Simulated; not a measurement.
# The MXene Cr3C2 with S ends: bands and core levels, part 3 of 4

Aim: core-level components, unfolded bands and work function of the MXene Cr3C2 with S ends.

DFT, PBEsol, plane-wave PAW, default files, scalar-relativistic.

So far, work function, upper face (eV): step 2 (relaxing the atoms) 5.08.

### 3. Bands by layer (continued)

The DOS has structure finer than the step of the table below, so its rows give means over 0.5 eV, whole bins alone (the curve runs from -17.5 to 1.62 eV). Peaks (eV: height): total -5.78: 6.55, -4.47: 8.44, -0.07: 7.48, 0.62: 9.88; Cr 3d -11.18: 1.06, -4.47: 4.09, -0.07: 6.33, 0.62: 8.10; S 3p -6.28: 1.62, -5.78: 1.84, -4.58: 1.59, -2.88: 2.71; C 2p -5.78: 2.63, -4.47: 2.55, -1.27: 0.496, 1.32: 0.994; C 2s -11.18: 2.61.

* holds the states left over by the projection beside any projected weight of its own. Table of DOS by E, zero at the Fermi level; means over each step; 7 of 8 lines; values in states/eV/cell:

| E (eV) | total | Cr 3d | S 3p | C 2p | C 2s | S 3s | Cr 4p* |
| --- | --- | --- | --- | --- | --- | --- | --- |
| -16.5 | 0 | 0 | 0 | 0 | 0 | 0 | 0 |
| -16.0 | 0.0113 | 2.5e-5 | 1.0e-4 | 6.6e-5 | 3.8e-4 | 0.00612 | 2.1e-5 |
| -15.5 | 0.507 | 0.00287 | 0.0102 | 0.00469 | 0.0128 | 0.291 | 0.00205 |
| -15.0 | 0.830 | 0.0136 | 0.0380 | 0.00944 | 0.0198 | 0.502 | 0.00515 |
| -14.5 | 0.883 | 0.0282 | 0.0603 | 0.0111 | 0.0203 | 0.566 | 0.00662 |
| -14.0 | 1.06 | 0.0516 | 0.0780 | 0.0144 | 0.0395 | 0.701 | 0.00855 |
| -13.5 | 1.70 | 0.108 | 0.0916 | 0.0318 | 0.181 | 1.01 | 0.0160 |
| -13.0 | 2.63 | 0.262 | 0.0874 | 0.0435 | 0.234 | 1.76 | 0.0213 |
| -12.5 | 1.93 | 0.228 | 0.0335 | 0.0420 | 0.288 | 1.17 | 0.0189 |
| -12.0 | 1.01 | 0.161 | 0.00671 | 0.0486 | 0.557 | 0.0769 | 0.0238 |
| -11.5 | 3.16 | 0.740 | 0.0235 | 0.0762 | 1.92 | 0.128 | 0.0731 |
| -11.0 | 2.28 | 0.577 | 0.0113 | 0.0244 | 1.52 | 0.0357 | 0.0565 |
| -10.5 | 0.0107 | 0.00237 | 6.3e-5 | 9.0e-5 | 0.00761 | 1.5e-4 | 3.1e-4 |
| -10.0 | 0 | 0 | 0 | 0 | 0 | 0 | 0 |
| -9.5 | 0 | 0 | 0 | 0 | 0 | 0 | 0 |
| -9.0 | 0 | 0 | 0 | 0 | 0 | 0 | 0 |
| -8.5 | 3.0e-4 | 9.9e-5 | 7.5e-5 | 1.0e-4 | 0 | 0 | 2.0e-6 |
| -8.0 | 0.191 | 0.0618 | 0.0483 | 0.0651 | 0.00118 | 0.00179 | 0.00150 |
| -7.5 | 0.882 | 0.283 | 0.221 | 0.298 | 0.0103 | 0.0181 | 0.00924 |
| -7.0 | 1.77 | 0.521 | 0.610 | 0.489 | 0.0263 | 0.0339 | 0.0240 |
| -6.5 | 3.07 | 0.873 | 1.07 | 0.882 | 0.0375 | 0.0578 | 0.0506 |
| -6.0 | 4.80 | 1.29 | 1.49 | 1.65 | 0.0517 | 0.0817 | 0.115 |
| -5.5 | 3.80 | 1.09 | 1.22 | 1.24 | 0.0505 | 0.0548 | 0.106 |
| -5.0 | 3.95 | 1.64 | 0.837 | 1.29 | 0.0312 | 0.0391 | 0.0931 |
| -4.5 | 7.58 | 3.64 | 1.40 | 2.29 | 0.0454 | 0.0739 | 0.119 |
| -4.0 | 5.78 | 2.80 | 1.28 | 1.49 | 0.0292 | 0.0787 | 0.0842 |
| -3.5 | 4.92 | 2.19 | 1.66 | 0.847 | 0.0164 | 0.135 | 0.0625 |
| -3.0 | 4.54 | 1.55 | 2.23 | 0.495 | 0.0218 | 0.146 | 0.0778 |
| -2.5 | 3.45 | 1.45 | 1.60 | 0.229 | 0.0179 | 0.0785 | 0.0571 |
| -2.0 | 2.62 | 1.47 | 0.973 | 0.0946 | 0.0116 | 0.0241 | 0.0400 |
| -1.5 | 2.60 | 1.50 | 0.747 | 0.292 | 0.00545 | 0.00611 | 0.0418 |
| -1.0 | 2.91 | 2.09 | 0.468 | 0.295 | 0.00956 | 0.00467 | 0.0359 |
| -0.5 | 3.71 | 3.04 | 0.296 | 0.300 | 0.0219 | 0.00784 | 0.0376 |
| 0.0 | 6.06 | 5.10 | 0.484 | 0.347 | 0.0440 | 0.0104 | 0.0533 |
| 0.5 | 7.21 | 5.91 | 0.820 | 0.299 | 0.0296 | 0.0421 | 0.0639 |
| 1.0 | 7.12 | 5.02 | 1.23 | 0.614 | 0.0311 | 0.0780 | 0.0820 |

Sums over each group's atoms; a table of it gives point samples, which can step over narrow peaks. The DOS of the group by E, zero at the Fermi level; 7 of 14 lines; values in states/eV:

| E (eV) | layer 2: Cr 3d | other layers: Cr 3d | inner group: Cr 3d | layer 1: S 3p | other layers: S 3p | layer 3: C 2p | inner group: C 2p |
| --- | --- | --- | --- | --- | --- | --- | --- |
| -16 | 0 | 0 | 0 | 1.5e-5 | 1.5e-5 | 9.3e-6 | 9.3e-6 |
| -15 | 0.00605 | 0.00605 | 0.00117 | 0.0188 | 0.0188 | 0.00464 | 0.00464 |
| -14 | 0.0244 | 0.0244 | 0.00336 | 0.0407 | 0.0407 | 0.00700 | 0.00700 |
| -13 | 0.122 | 0.122 | 0.00782 | 0.0411 | 0.0411 | 0.0209 | 0.0209 |
| -12 | 0.0465 | 0.0465 | 0.0442 | 0.00196 | 0.00196 | 0.0223 | 0.0223 |
| -11 | 0.175 | 0.175 | 0.264 | 0.00660 | 0.00660 | 0.0116 | 0.0116 |
| -10 | 0 | 0 | 0 | 0 | 0 | 0 | 0 |
| -9 | 0 | 0 | 0 | 0 | 0 | 0 | 0 |
| -8 | 0.0145 | 0.0145 | 0.0177 | 0.0182 | 0.0182 | 0.0244 | 0.0244 |
| -7 | 0.191 | 0.191 | 0.166 | 0.325 | 0.325 | 0.257 | 0.257 |
| -6 | 0.386 | 0.386 | 0.468 | 0.681 | 0.681 | 0.746 | 0.746 |
| -5 | 0.512 | 0.512 | 0.558 | 0.401 | 0.401 | 0.658 | 0.658 |
| -4 | 0.922 | 0.922 | 0.890 | 0.656 | 0.656 | 0.721 | 0.721 |
| -3 | 0.525 | 0.525 | 0.446 | 1.12 | 1.12 | 0.250 | 0.250 |
| -2 | 0.556 | 0.556 | 0.366 | 0.485 | 0.485 | 0.0424 | 0.0424 |
| -1 | 0.720 | 0.720 | 0.673 | 0.203 | 0.203 | 0.126 | 0.126 |
| 0 | 1.78 | 1.78 | 2.18 | 0.266 | 0.266 | 0.189 | 0.189 |
| 1 | 1.80 | 1.80 | 1.21 | 0.616 | 0.616 | 0.304 | 0.304 |

This run's widths, added to any smearing of the DOS itself: Gaussian 0.45 eV, Lorentzian 0.05 eV plus 0.08 an eV of depth. The intensity by binding energy, zero at the Fermi level; values in % of the maximum within 13 eV:

| binding energy (eV) | 21.2 eV | 150 eV | 600 eV | 1486.7 eV | 5950 eV |
| --- | --- | --- | --- | --- | --- |
| -1.0 | 1.47 | 1.73 | 2.00 | 1.84 | 0.705 |
| -0.5 | 3.65 | 4.68 | 4.99 | 4.00 | 1.11 |
| 0.0 | 51.3 | 71.1 | 70.4 | 49.6 | 8.48 |
| 0.5 | 60.7 | 82.4 | 81.8 | 58.0 | 10.0 |
| 1.0 | 46.3 | 58.8 | 61.2 | 46.2 | 9.12 |
| 1.5 | 40.4 | 48.7 | 54.6 | 44.7 | 10.4 |
| 2.0 | 39.4 | 49.7 | 58.9 | 51.6 | 14.3 |
| 2.5 | 48.5 | 56.4 | 72.4 | 69.4 | 23.2 |
| 3.0 | 59.9 | 64.2 | 84.6 | 83.8 | 30.4 |
| 3.5 | 71.2 | 72.6 | 88.2 | 81.8 | 27.7 |
| 4.0 | 88.4 | 83.6 | 94.4 | 80.9 | 23.7 |
| 4.5 | 98.4 | 87.7 | 97.1 | 81.3 | 22.4 |
| 5.0 | 70.0 | 59.0 | 67.6 | 59.0 | 17.7 |
| 5.5 | 60.1 | 46.4 | 57.3 | 54.3 | 18.8 |
| 6.0 | 59.9 | 44.5 | 57.0 | 56.0 | 21.0 |
| 6.5 | 42.6 | 33.3 | 43.4 | 43.5 | 17.1 |
| 7.0 | 27.0 | 21.7 | 28.3 | 28.8 | 12.0 |
| 7.5 | 15.9 | 13.0 | 16.9 | 17.6 | 7.95 |
| 8.0 | 7.88 | 6.86 | 9.24 | 10.2 | 5.28 |
| 8.5 | 3.88 | 4.02 | 5.89 | 7.29 | 4.48 |
| 9.0 | 2.49 | 3.30 | 5.28 | 7.20 | 4.94 |
| 9.5 | 1.97 | 3.54 | 6.05 | 8.73 | 6.28 |
| 10.0 | 2.00 | 4.91 | 8.66 | 12.7 | 9.08 |
| 10.5 | 2.97 | 9.18 | 16.1 | 23.0 | 15.6 |
| 11.0 | 4.53 | 18.2 | 31.5 | 44.1 | 29.0 |
| 11.5 | - | 21.5 | 39.3 | 58.2 | 41.6 |
| 12.0 | - | 17.6 | 37.3 | 64.3 | 54.9 |
| 12.5 | - | 17.2 | 43.8 | 87.2 | 84.1 |
| 13.0 | - | 17.0 | 47.5 | 99.6 | 99.8 |
| 13.5 | - | 13.7 | 40.0 | 85.5 | 86.8 |
| 14.0 | - | 10.2 | 31.0 | 67.4 | 69.2 |
| 14.5 | - | 7.71 | 24.3 | 53.4 | 55.5 |
| 15.0 | - | 5.78 | 18.7 | 41.5 | 43.6 |
| 15.5 | - | 3.97 | 12.8 | 28.6 | 30.1 |
| 16.0 | - | 2.46 | 7.68 | 16.9 | 17.6 |
| 16.5 | - | 1.59 | 4.69 | 10.1 | 10.4 |
| 17.0 | - | 1.13 | 3.18 | 6.68 | 6.77 |

Maxima picked by a test of local sharpness, so broad peaks and shoulders can be missing; peaks within 0.45 eV of a curve's cut are left out. Valence peaks, by row:

```csv
photon energy (eV),binding energy (eV),height (% of the maximum within 13 eV),main shell,its share (%)
21.2,5.75,63.16,C 2p,49.41
21.2,4.4,100,Cr 3d,45.96
21.2,0.25,72.72,Cr 3d,83.32
150,12.75,17.52,S 3s,48.1
150,11.4,21.88,Cr 3d,46.78
150,5.7,46.8,Cr 3d,64.83
150,4.35,90.32,Cr 3d,80.02
150,0.25,100,Cr 3d,94.86
600,12.9,47.93,S 3s,73.43
600,11.45,39.35,C 2s,49.82
600,5.75,59.05,Cr 3d,48
600,4.35,100,Cr 3d,67.97
600,0.25,98.87,Cr 3d,90.27
1487,12.95,100,S 3s,84.75
1487,5.8,57.4,S 3p,49.25
1487,4.3,83.75,Cr 3d,52.26
1487,3,83.88,S 3p,53.48
1487,0.25,69.51,Cr 3d,82.87
5950,12.95,100,S 3s,90.68
5950,5.9,21.13,S 3p,41.11
5950,3,30.41,S 3p,45.3
5950,0.25,11.72,Cr 3d,56.12
```

The planar mean, electrostatic potential oscillates, so the rows of the table below give means over windows of 2.28 Å about each position, cut where the curve ends. Its maxima inside the range that stand out by 2 % of the span (Å: eV): 8.4: -6.75, 9.8: -10.7, 10.7: -9.76, 12.1: -9.76, 13.0: -10.7, 14.4: -6.75. Its minima: 7.7: -10.9, 9.1: -13.5, 10.3: -11.4, 11.4: -13.3, 12.5: -11.4, 13.7: -13.5, 15.1: -10.9.

From the Fermi level. Table of planar mean, electrostatic potential by z; means over each step:

```
z (Å)  planar mean, electrostatic potential (eV)
 1.14                                       5.09
 3.42                                       5.09
 5.70                                       4.34
 7.98                                      -8.85
10.26                                      -11.5
12.54                                      -11.5
14.82                                      -8.85
17.10                                       4.34
19.38                                       5.09
21.66                                       5.09
```

The intensity has structure finer than the step of the table below, so its rows give means over 1 eV, whole bins alone (the curve runs from -17.5 to 1.43 eV). Peaks (eV: height): S K-beta -3.0: 100.0; S K-beta, E along x -6.0: 71.2, -2.8: 72.3; S K-beta, E along y -6.0: 71.2, -2.8: 72.3; S K-beta, E along z -3.1: 159; S L2,3 -13.0: 99.9.

Shapes are the site's partial DOS without matrix elements, which overweights lines from ligand s bands. Intensity against emission energy less the core level's binding energy, zero at the Fermi level; means over each step; 7 of 10 lines; values in % of the unpolarised maximum:

```
emission energy less the core level's binding energy (eV)  S K-beta  S K-beta, E along x  S K-beta, E along y  S K-beta, E along z  S L2,3  Cr L-alpha    C K
                                                      -16      1.41                 1.62                 1.62                0.990    17.4       0.781  0.454
                                                      -15      2.59                 3.11                 3.11                 1.55    41.5        1.43  0.808
                                                      -14      3.83                 4.58                 4.58                 2.32    68.3        2.93   1.37
                                                      -13      3.95                 4.37                 4.37                 3.10    93.7        5.63   2.20
                                                      -12      3.10                 3.11                 3.11                 3.06    47.2        8.76   2.82
                                                      -11      2.91                 2.96                 2.96                 2.81    15.6        9.59   2.35
                                                      -10      3.48                 3.71                 3.71                 3.02    6.23        3.88   1.76
                                                       -9      5.78                 6.44                 6.44                 4.47    3.57        3.21   2.86
                                                       -8      14.0                 16.5                 16.5                 9.06    3.09        6.78   9.71
                                                       -7      36.9                 44.5                 44.5                 21.5    4.94        17.6   30.3
                                                       -6      62.7                 68.7                 68.7                 50.8    7.30        32.9   66.2
                                                       -5      65.9                 61.6                 61.6                 74.3    6.45        55.5   77.5
                                                       -4      79.5                 61.2                 61.2                  116    9.58        73.9   77.9
                                                       -3      95.7                 69.5                 69.5                  148    12.8        52.2   32.3
                                                       -2      65.6                 62.1                 62.1                 72.7    4.29        46.6   12.7
                                                       -1      35.9                 37.7                 37.7                 31.9    1.32        63.1   17.7
                                                        0      16.9                 17.2                 17.2                 15.6    1.06        62.6   11.6
```

The spectra weight each projected shell by its atomic cross section (Dirac–Hartree–Slater) and angular factor, for linear light with the analyser at 54.7° from the polarisation. Broadening, on top of any smearing of the DOS itself: a Gaussian of 0.45 eV and a Lorentzian of 0.05 eV plus 0.08 times the binding energy (full widths), Fermi edge at 20 K. Each atom is damped by exp[−depth/(λ cos θ)], θ = 45° from the normal, λ from the universal curve. Curves are cut 10 eV under the photon energy, above any shell that the free atom's threshold puts out of reach, or at the lower edge of the window: 11.2 eV at 21.2 eV, 17.5 eV at 150 eV, 17.5 eV at 600 eV, 17.5 eV at 1486.7 eV and 17.5 eV at 5950 eV. A star in tables and legends marks shells that hold the states left over by the projection (0.8 % of the filled ones), a stand-in for orbitals that the files don't project on. Dipole terms alone, which is rough above 3 keV; no background, satellites or final-state effects.

How the area divides among the shells (%):

```
shell  21.2 eV  150 eV  600 eV  1486.7 eV  5950 eV
 S 3s      0.0     6.0    18.0       37.3     68.3
 S 3p     18.2    15.3    23.1       23.2     12.2
Cr 4s      0.0     0.2     1.0        2.4      6.3
Cr 3d     49.9    71.1    49.5       27.7      5.4
 C 2s      0.8     4.3     6.9        8.5      7.5
 C 2p     31.0     2.9     1.3        0.7      0.1
```

Cross sections used, in Mb an electron:

```
shell  21.2 eV  150 eV  600 eV  1486.7 eV  5950 eV
 S 3s        -   0.067  0.0063     9.8e-4   3.4e-5
 S 3p      1.1   0.071  0.0034     2.5e-4   2.5e-6
Cr 4s    0.055   0.010  0.0011     2.0e-4   9.6e-6
Cr 3d      1.9    0.23  0.0042     1.7e-4   6.2e-7
 C 2s     0.58   0.084  0.0035     3.1e-4   5.1e-6
 C 2p      2.7   0.024  2.7e-4     9.8e-6   4.0e-8
```

Regions along c: top from 13.1 to 19.2 Å, middle from 9.7 to 13.1 Å.

States with weight above 0.08 nearest the zero at K of the zone, within the window kept, -8.0 to 1.9 eV (levels that the program groups as degenerate share a row):

| E (eV) | weight, total | weight, top | weight, middle | spin |
| --- | --- | --- | --- | --- |
| -0.35 | 1.00 | 0.04 | 0.93 | up |
| -0.30 | 2.00 | 0.60 | 0.80 | up |
| 0.17 | 2.00 | 0.71 | 0.57 | down |
| 0.19 | 2.00 | 0.87 | 0.26 | up |
| 0.42 | 1.00 | 0.42 | 0.15 | up |
| 0.45 | 1.00 | 0.23 | 0.54 | down |
| 0.54 | 1.00 | 0.44 | 0.11 | up |
| 0.58 | 2.00 | 0.87 | 0.25 | down |
| 0.87 | 1.00 | 0.45 | 0.11 | down |
| 0.97 | 2.00 | 0.42 | 1.16 | up |

States with weight above 0.08 nearest the zero at Γ of the zone, within the window kept, -8.0 to 1.9 eV (levels that the program groups as degenerate share a row):

| E (eV) | weight, total | weight, top | weight, middle | spin |
| --- | --- | --- | --- | --- |
| -1.49 | 2.00 | 0.60 | 0.81 | down |
| -1.08 | 2.00 | 0.57 | 0.86 | down |
| -1.00 | 1.00 | 0.28 | 0.43 | down |
| -0.92 | 2.00 | 0.89 | 0.22 | up |
| -0.56 | 2.00 | 0.89 | 0.21 | down |
| -0.17 | 2.00 | 0.53 | 0.93 | up |
| 0.58 | 2.00 | 0.37 | 1.26 | down |
| 1.10 | 2.00 | 0.69 | 0.62 | down |
| 1.15 | 2.00 | 0.69 | 0.63 | up |
| 1.55 | 1.00 | 0.20 | 0.60 | up |

The largest force component on a free atom is 0.007 eV/Å, so the atoms are at rest for these settings too. At the Fermi level the DOS is 6.95 states/eV a cell, and on the broadened curves Cr 3d holds 84 % of the total there.

### 4. Core levels by total-energy differences

System of this step: Cr3C2S2. The cell holds 28 atoms: 8 S, 12 Cr and 8 C. Its edges and angles: a = 5.828 Å, b = 5.828 Å, c = 22.800 Å, α = 90.0°, β = 90.0°, γ = 120.0°. It derives from Cr3C2. How the cell was made: MXene sheet; termination: S; lattice typed at the start. Regions: L1, 4 atoms (4 S); L2, 4 atoms (4 Cr); L3, 4 atoms (4 C); in, 8 atoms (4 Cr and 4 C); rest, 8 atoms (4 Cr and 4 S). Vacuum lies along c.

Core levels are what XPS measures. Each chosen atom gets a core hole in a self-consistent pass of its own, in a cell repeated 2×2×1 to part the hole from its images.

The input, input.yaml:

```yaml
crystal:
  lattice:
    - [5.8284375268, 0.0, 0.0]
    - [-2.9142187634, 5.0475749626, 0.0]
    - [0.0, 0.0, 22.8]
  atoms:
    - { symbol: S, position: [0.3333333333, 0.1666666667, 0.6660056064] }
    - { symbol: S, position: [0.3333333333, 0.6666666667, 0.6660056064] }
    - { symbol: S, position: [0.8333333333, 0.1666666667, 0.6660056064] }
    - { symbol: S, position: [0.8333333333, 0.6666666667, 0.6660056064] }
    - { symbol: Cr, position: [0.1666666667, 0.3333333333, 0.5982084168], spin: 3.0 }
    - { symbol: Cr, position: [0.1666666667, 0.8333333333, 0.5982084168], spin: 3.0 }
    - { symbol: Cr, position: [0.6666666667, 0.3333333333, 0.5982084168], spin: 3.0 }
    - { symbol: Cr, position: [0.6666666667, 0.8333333333, 0.5982084168], spin: 3.0 }
    - { symbol: C, position: [0.0, 0.0, 0.5501917404] }
    - { symbol: C, position: [0.0, 0.5, 0.5501917404] }
    - { symbol: C, position: [0.5, 0.0, 0.5501917404] }
    - { symbol: C, position: [0.5, 0.5, 0.5501917404] }
    - { symbol: Cr, position: [0.3333333333, 0.1666666667, 0.5], spin: 3.0 }
    - { symbol: Cr, position: [0.3333333333, 0.6666666667, 0.5], spin: 3.0 }
    - { symbol: Cr, position: [0.8333333333, 0.1666666667, 0.5], spin: 3.0 }
    - { symbol: Cr, position: [0.8333333333, 0.6666666667, 0.5], spin: 3.0 }
    - { symbol: C, position: [0.1666666667, 0.3333333333, 0.4498082596] }
    - { symbol: C, position: [0.1666666667, 0.8333333333, 0.4498082596] }
    - { symbol: C, position: [0.6666666667, 0.3333333333, 0.4498082596] }
    - { symbol: C, position: [0.6666666667, 0.8333333333, 0.4498082596] }
    - { symbol: Cr, position: [0.0, 0.0, 0.4017915832], spin: 3.0 }
    - { symbol: Cr, position: [0.0, 0.5, 0.4017915832], spin: 3.0 }
    - { symbol: Cr, position: [0.5, 0.0, 0.4017915832], spin: 3.0 }
    - { symbol: Cr, position: [0.5, 0.5, 0.4017915832], spin: 3.0 }
    - { symbol: S, position: [0.3333333333, 0.1666666667, 0.3339943936] }
    - { symbol: S, position: [0.3333333333, 0.6666666667, 0.3339943936] }
    - { symbol: S, position: [0.8333333333, 0.1666666667, 0.3339943936] }
    - { symbol: S, position: [0.8333333333, 0.6666666667, 0.3339943936] }
magnetization:
  spin_polarized: true
kpoints:
  mp_grid: { grid: [6, 6, 1] }
scf:
  occupations: { method: fermi_dirac, width: 0.05 }
  n_extra_bands: 8
hamiltonian:
  xc: pbesol
  pseudopotentials: { kind: paw }
output:
  forces: true
  write_potential: true
  volumetric_format: []
  core_levels: { shells: { Cr: "2p", C: "1s", S: "2p" }, counted_from: fermi_level }
```

Run with:

```
$ dft run input.yaml --threads 4 --pin off --max-ram 12288MiB --backend cpu --events-out ev --progress --plain --runs-dir out
```

Numbers of over 12 decimals in the logs are rounded to 6 here.

Log:

```text
Error: inconsistent input (scf.n_extra_bands): n_bands = 132 cannot host the net starting moment |Σ_I m_I| = 36.0000 μB: with N_el = 248 the majority spin channel must hold (N_el + |M|)/2 = 142.0000 electrons at no more than one per band — at least 142 bands (132 bands cap the reachable moment at 2·n_bands − N_el = 16.0000 μB); raise scf.n_extra_bands until at least 142 bands are solved (omitted, it auto-derives to 171) or lower the seeds (crystal.atoms[].spin / magnetization.per_species / magnetization.initial_magnetization)
```

It took 0.11 s on 4 threads of Arm Neoverse V1, shared host; peak memory 0.087 GiB.

The input was rejected at the start.

The program's message: “Error: inconsistent input (scf.n_extra_bands): n_bands = 132 cannot host the net starting moment |Σ_I m_I| = 36.0000 μB: with N_el = 248 the majority spin channel must hold (N_el + |M|)/2 = 142.0000 e …”

(Continued in part 4 of 4.)

[Logs are printed without paths, hosts, clocks, repeated set-up lines and the standing remarks that a program may print on its own settings, such as how far it seeks lower states.]

[Hosts, paths, dates, database ids (printed as entryN), source tags and the programs' standing remarks are cut or masked in the printed files.]

[Maps of the electrostatic potential energy from the program leave out the sawtooth potential of an applied field or a dipole correction, so their vacuum need not be flat; work functions include it.]
